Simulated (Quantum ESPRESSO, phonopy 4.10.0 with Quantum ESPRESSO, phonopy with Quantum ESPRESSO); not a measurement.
## WSe2: vibrational entropy S against temperature, fitted and tested on a withheld row

System: WSe2, 1 W and 2 Se in the cell. Cell as run: a = 3.242, b = 3.242, c = 18.360 Å, angles 90.0, 90.0, 120.0°, 3 atoms.

Method: DFT PBEsol+D3(BJ), plane waves, GBRV ultrasoft pseudopotentials (phonopy 4.10.0 with Quantum ESPRESSO 7.5). Settings shared by all rows: X PBEsol+D3(BJ), P GBRV ultrasoft, cutoff 40 Ry, smearing width 0.002 Ry, 3×3×1 k-mesh, own relaxed cell on, 3×3×1 supercell, displacement 0.02 Å, n displaced cells 5. Values taken over the cell's volume include its vacuum. These are harmonic frequencies at zero temperature: anharmonic shifts and linewidths and thermal expansion are left out. Spin-orbit coupling is left out, which can matter for the heavy elements here. The sheet is repeated along c with vacuum between and no cut of the Coulomb interaction; the bending branch near Γ is rough.

Harmonic thermodynamic functions per atom, summed by phonopy over a mesh off the zone centre; melting is ignored.

Computed values, one withheld:

| temperature (K) | vibrational entropy S (J/mol-atom/K) |
| --- | --- |
| 0 | 0.00 |
| 50 | 2.88 |
| 100 | 9.39 |
| 200 | 21.77 |
| 300 | 30.76 |
| 400 | 37.52 |
| 500 | 42.89 |
| 600 | 47.34 |
| 700 | 51.12 |
| 800 | 54.40 |
| 900 | 57.31 |
| 1000 | ? |

Choose a law, fit it, and give the withheld vibrational entropy S (temperature = 1000 K).

**Law.** At high temperature the harmonic entropy is S = 3R [ln(T/θ₀) + 1] + b/T², with kθ₀ the geometric mean of ħω, so S − 3R ln T is a straight line in 1/T² (3R = 24.943 J/(mol K), T in K). Only rows from 300 K up are used. In symbols, S − 3R ln T = c0 + c1 (10⁴/T²), with vibrational entropy S in J/mol-atom/K.

**Fit.** Least squares on 7 rows: the means are 0.0413953 for 10⁴/T² and -112.11 for S − 3R ln T; the sums about the means are Sxx = 0.00744136 and Sxy = 0.0640449. So c1 = Sxy/Sxx = 8.6066 and c0 = -112.11 − c1 × 0.0413953 = -112.467.

| temperature (K) | 10⁴/T² | S − 3R ln T | computed | fit | computed − fit |
| --- | --- | --- | --- | --- | --- |
| 300 | 0.11111 | -111.5117 | 30.76 | 30.761 | -0.001 |
| 400 | 0.0625 | -111.9275 | 37.52 | 37.518 | 0.002 |
| 500 | 0.04 | -112.1235 | 42.89 | 42.891 | -0.001 |
| 600 | 0.027778 | -112.2212 | 47.34 | 47.333 | 0.007 |
| 700 | 0.020408 | -112.2862 | 51.12 | 51.115 | 0.005 |
| 800 | 0.015625 | -112.3369 | 54.40 | 54.404 | -0.004 |
| 900 | 0.012346 | -112.3649 | 57.31 | 57.314 | -0.004 |

The intercept is 3R (1 − ln θ₀), so θ₀ = exp(1 − c0/3R) = 247 K, or 172 cm⁻¹.

**Prediction.** At temperature = 1000 K, 10⁴/T² = 0.01, the fit gives S − 3R ln T = -112.3809, so the law predicts 59.922 J/mol-atom/K. The computed value is 59.92 J/mol-atom/K, within one unit of its last digit of the prediction. The row lies beyond the fitted rows, so this is an extrapolation.

Measured cost: 84 min on 4 threads of Arm Neoverse N1, shared host (Quantum ESPRESSO, forces on displaced supercells, PBEsol+D3(BJ), WSe2, 3 atoms in the unit cell, k-mesh 3×3×1, supercell 3×3×1).

[Hosts, paths, dates, database ids (printed as entryN), source tags and the programs' standing remarks are cut or masked in the printed files.]
